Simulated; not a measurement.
# Zn in Cu(100), 2x2: scattering by a point defect, part 3 of 3

Aim: the resistance that Zn in Cu(100), 2x2 adds to the host.

unnamed code; plane-wave DFT, PBE, PAW files; ballistic transport by layer matching (Landauer), zero bias; PAW set soft_1 (the session's first sound run).

So far, resistivity per at.% scaled from this dense plane, with the factor 3/4 for isotropic scattering (µΩ cm): step 3 (resistance at ideal sites) 0.555.

### Step 5. Transmission after relaxation, relaxed yes

The transmission is solved again on the relaxed atoms.

This step: plane-wave DFT, PBE, PAW files; ballistic transport by layer matching (Landauer), zero bias; PAW set soft_1.

input.yaml

```yaml
crystal:
  lattice:
    - [5.1123254594, 0.0, 0.0]
    - [0.0, 5.1123254594, 0.0]
    - [0.0, 0.0, 25.30472]
  atoms:
    - { symbol: Cu, position: [0.0, 0.0, 0.0357142857] }
    - { symbol: Cu, position: [0.0, 0.5, 0.0357142857] }
    - { symbol: Cu, position: [0.5, 0.0, 0.0357142857] }
    - { symbol: Cu, position: [0.5, 0.5, 0.0357142857] }
    - { symbol: Cu, position: [0.25, 0.25, 0.1071428571] }
    - { symbol: Cu, position: [0.25, 0.75, 0.1071428571] }
    - { symbol: Cu, position: [0.75, 0.25, 0.1071428571] }
    - { symbol: Cu, position: [0.75, 0.75, 0.1071428571] }
    - { symbol: Cu, position: [0.0, 0.0, 0.1785714286] }
    - { symbol: Cu, position: [0.0, 0.5, 0.1785714286] }
    - { symbol: Cu, position: [0.5, 0.0, 0.1785714286] }
    - { symbol: Cu, position: [0.5, 0.5, 0.1785714286] }
    - { symbol: Cu, position: [0.25, 0.25, 0.25] }
    - { symbol: Cu, position: [0.25, 0.75, 0.25] }
    - { symbol: Cu, position: [0.75, 0.25, 0.25] }
    - { symbol: Cu, position: [0.75, 0.75, 0.25] }
    - { symbol: Cu, position: [8.84646e-05, 8.84646e-05, 0.3211176748] }
    - { symbol: Cu, position: [8.84646e-05, 0.4999115354, 0.3211176748] }
    - { symbol: Cu, position: [0.4999115354, 8.84646e-05, 0.3211176748] }
    - { symbol: Cu, position: [0.4999115354, 0.4999115354, 0.3211176748] }
    - { symbol: Cu, position: [0.25, 0.25, 0.3921874829] }
    - { symbol: Cu, position: [0.25, 0.75, 0.3923329261] }
    - { symbol: Cu, position: [0.75, 0.25, 0.3923329261] }
    - { symbol: Cu, position: [0.75, 0.75, 0.3920314188] }
    - { symbol: Cu, position: [-0.0008469863, -0.0008469863, 0.4634288448] }
    - { symbol: Cu, position: [-0.0008469863, 0.5008469863, 0.4634288448] }
    - { symbol: Cu, position: [0.5008469863, -0.0008469863, 0.4634288448] }
    - { symbol: Cu, position: [0.5008469863, 0.5008469863, 0.4634288448] }
    - { symbol: Zn, position: [0.25, 0.25, 0.5355632299] }
    - { symbol: Cu, position: [0.25, 0.75, 0.5355642059] }
    - { symbol: Cu, position: [0.75, 0.25, 0.5355642059] }
    - { symbol: Cu, position: [0.75, 0.75, 0.5355651608] }
    - { symbol: Cu, position: [-0.0008391356, -0.0008391356, 0.6076995668] }
    - { symbol: Cu, position: [-0.0008391356, 0.5008391356, 0.6076995668] }
    - { symbol: Cu, position: [0.5008391356, -0.0008391356, 0.6076995668] }
    - { symbol: Cu, position: [0.5008391356, 0.5008391356, 0.6076995668] }
    - { symbol: Cu, position: [0.25, 0.25, 0.678956127] }
    - { symbol: Cu, position: [0.25, 0.75, 0.6787981005] }
    - { symbol: Cu, position: [0.75, 0.25, 0.6787981005] }
    - { symbol: Cu, position: [0.75, 0.75, 0.6790870883] }
    - { symbol: Cu, position: [0.0, 0.0, 0.75] }
    - { symbol: Cu, position: [0.0, 0.5, 0.75] }
    - { symbol: Cu, position: [0.5, 0.0, 0.75] }
    - { symbol: Cu, position: [0.5, 0.5, 0.75] }
    - { symbol: Cu, position: [0.25, 0.25, 0.8214285714] }
    - { symbol: Cu, position: [0.25, 0.75, 0.8214285714] }
    - { symbol: Cu, position: [0.75, 0.25, 0.8214285714] }
    - { symbol: Cu, position: [0.75, 0.75, 0.8214285714] }
    - { symbol: Cu, position: [0.0, 0.0, 0.8928571429] }
    - { symbol: Cu, position: [0.0, 0.5, 0.8928571429] }
    - { symbol: Cu, position: [0.5, 0.0, 0.8928571429] }
    - { symbol: Cu, position: [0.5, 0.5, 0.8928571429] }
    - { symbol: Cu, position: [0.25, 0.25, 0.9642857143] }
    - { symbol: Cu, position: [0.25, 0.75, 0.9642857143] }
    - { symbol: Cu, position: [0.75, 0.25, 0.9642857143] }
    - { symbol: Cu, position: [0.75, 0.75, 0.9642857143] }
kpoints:
  mp_grid: { grid: [4, 4, 1] }
hamiltonian:
  xc: pbe
  pseudopotentials: { kind: paw, paw: { folder: soft_1 } }
scf:
  occupations: { method: fermi_dirac, width: 0.1 }
output:
  transmission: { leads: [[0, 4]], kmesh: [8, 8], e_range: [-0.05, 0.05], de: 0.05 }
  write_potential: true
  write_density: true
  volumetric_format: npy
```

Launch:

```bash
$ dft run input.yaml --threads 4 --pin off --max-ram 15360MiB --backend cpu --events-out ev --progress --plain --runs-dir out
```

Numbers of over 12 decimals in the logs are rounded to 6 here.

The program printed:

```text
[...]
Crystal: 56 atoms, lattice volume = 661.361 Å³
Basis set: ecut = 420 eV, 12885 PW (Γ)
Bands: 635, of which v1, the nominal top of the filled ones, is band 529 counted from 1 (528 counted from 0)
Symmetry: 8 space group operations
[...]
k-points: 6 of 16
[...]
SCF iter   1: F=—  HF=-367764.275273 eV  |F-HF|=—  |Δ(HF+E_count)|=         —  Δρ=2.92e-1  dr2=1.20e3  ethr=3.10e-3  ⟨swp⟩=5.0  Hψ=13472  notcnv=0  defer=31
[...]
SCF iter  17: F=-367704.158672 eV  HF=-367704.158672 eV  |F-HF|=2.04e-8  |Δ(HF+E_count)|=   9.20e-9  Δρ=1.12e-6  dr2=2.55e-8  ethr=7.38e-12  ⟨swp⟩=2.0  Hψ=7015  notcnv=0
SCF 1 converged in 17 iterations: F = -367704.158672 eV  dr2 = 2.55e-8
[...]
transmission: 62 of 585 steps passed
transmission: 120 of 585 steps passed
[...]
transmission: 585 of 585 steps passed
SCF converged after 17 iterations
Free energy (F): -367704.158672 eV
[...]
Internal energy: -367703.409463 eV  (E = F + TS)
E sigma→0 (E₀):  -367703.784067 eV
Entropy (-TS):   -0.749210 eV (-13.379 meV/atom)
Fermi energy:    16.368380 eV
[...]
--- Band table (eV; the first three rows and the last of 6) ---
  k-point 0: bands = [... 525 lower, 15.8266, 15.8323, 15.9139, 15.9233, 15.9555, 15.9555, 15.9868, 15.9891, ... 102 higher]
  k-point 1: bands = [... 525 lower, 16.1873, 16.2641, 16.2787, 16.2918, 16.3149, 16.4423, 16.4490, 16.4947, ... 102 higher]
  k-point 2: bands = [... 525 lower, 16.7032, 16.7137, 16.7317, 16.7509, 16.7742, 16.7797, 16.7812, 16.7868, ... 102 higher]
  k-point 5: bands = [... 525 lower, 15.5760, 15.5760, 15.5846, 16.4931, 16.5266, 16.5266, 16.5431, 16.5449, ... 102 higher]
--- Transmission ---
  basis      : 225 plane waves across, 39 finite elements along
  points     : 15, standing for a mesh of 8 x 8
[...]
channels       : 3.703125e0 a spin
[...]
junction   : crystal 0 to crystal 0, 1.11 to 24.61 Å
    transmission   : 3.529264e0 a spin
[...]
```

It took 2.7 min on 4 threads of Intel Xeon Platinum 8375C at 2.90GHz (Ice Lake), shared host; peak memory 6.6 GiB.

Numbers from this step:

```yaml
transmission_per_spin_nearest_the_fermi_level: 3.529
open_channels_per_spin_nearest_the_fermi_level: 3.703
step_of_the_lead_s_potential: 0.9 meV
```

Per spin. Table of transmission, zone mean by energy, zero at the Fermi level:

| energy (eV) | transmission, zone mean |
| --- | --- |
| -0.0500 | 3.49 |
| 0.0000 | 3.53 |
| 0.0500 | 3.54 |

Transmission over k1 and k2. At 0.0000 eV from the Fermi level.

Ten even steps from '_' (0.99) to '@' (3.98):
```
@@@@@@@@**@@@@@@
@@@@@@@@**@@@@@@
@@@@@@**--**@@@@
--****--__--****
@@@@@@**--**@@@@
@@@@@@@@**@@@@@@
@@@@@@@@**@@@@@@
@@@@@@@@--@@@@@@
```
Columns: k1 (b1) from -0.5 to 0.375; rows upwards: k2 (b2) from -0.5 to 0.375.

Over the solved energies the transmission per spin lies between 3.49 and 3.54, out of 3.70 channels of the lead on average (up to 3.70).

### Step 6. Resistance after relaxation

This step: plane-wave DFT, PBE, PAW files; ballistic transport by layer matching (Landauer), zero bias; area resistance of the defect plane and resistivity an atomic per cent; PAW set soft_1.

This step gave:

```
area resistance                                                                                 : 0.04761 fΩ m²
T over the leads' mean channel count                                                            : 0.9503
resistivity per at.% scaled from this dense plane, with the factor 3/4 for isotropic scattering : 0.7902 µΩ cm
```

Averaged over the energies near the Fermi level, 95.0 % of the channels pass, which makes 0.0476 fΩ m², against 0.0334 on ideal sites.

### Step 7. Results

```
share of channels that pass, rigid                                : 0.965
area resistance, rigid                                            : 0.0334 fΩ m²
resistivity per at.% from the area resistance, times 3/4, rigid   : 0.555 µΩ cm
share of channels that pass, relaxed                              : 0.950
area resistance, relaxed                                          : 0.0476 fΩ m²
resistivity per at.% from the area resistance, times 3/4, relaxed : 0.790 µΩ cm
```

The plane of defects adds 0.048 fΩ m². Scaled to one atomic per cent that is 1.1 µΩ cm as it stands and 0.79 with the factor 3/4 for isotropic scattering on a spherical Fermi surface. These are rough estimates of the dilute value, not bounds. One Zn in each 2x2 cell reflects 5.0 % of the lead's channels. The relaxed cell differs by 42 % in resistance; between the two runs the lead's own channel count goes from 3.62 to 3.70, so sampling may have a part in it. The defects form a dense periodic sheet that scatters coherently, unlike a dilute random alloy. T and N are means over the solved energies nearest the Fermi level.

[Logs are printed without paths, hosts, clocks, repeated set-up lines and the standing remarks that a program may print on its own settings, such as how far it seeks lower states.]

[Hosts, paths, dates, database ids (printed as entryN), source tags and the programs' standing remarks are cut or masked in the printed files.]
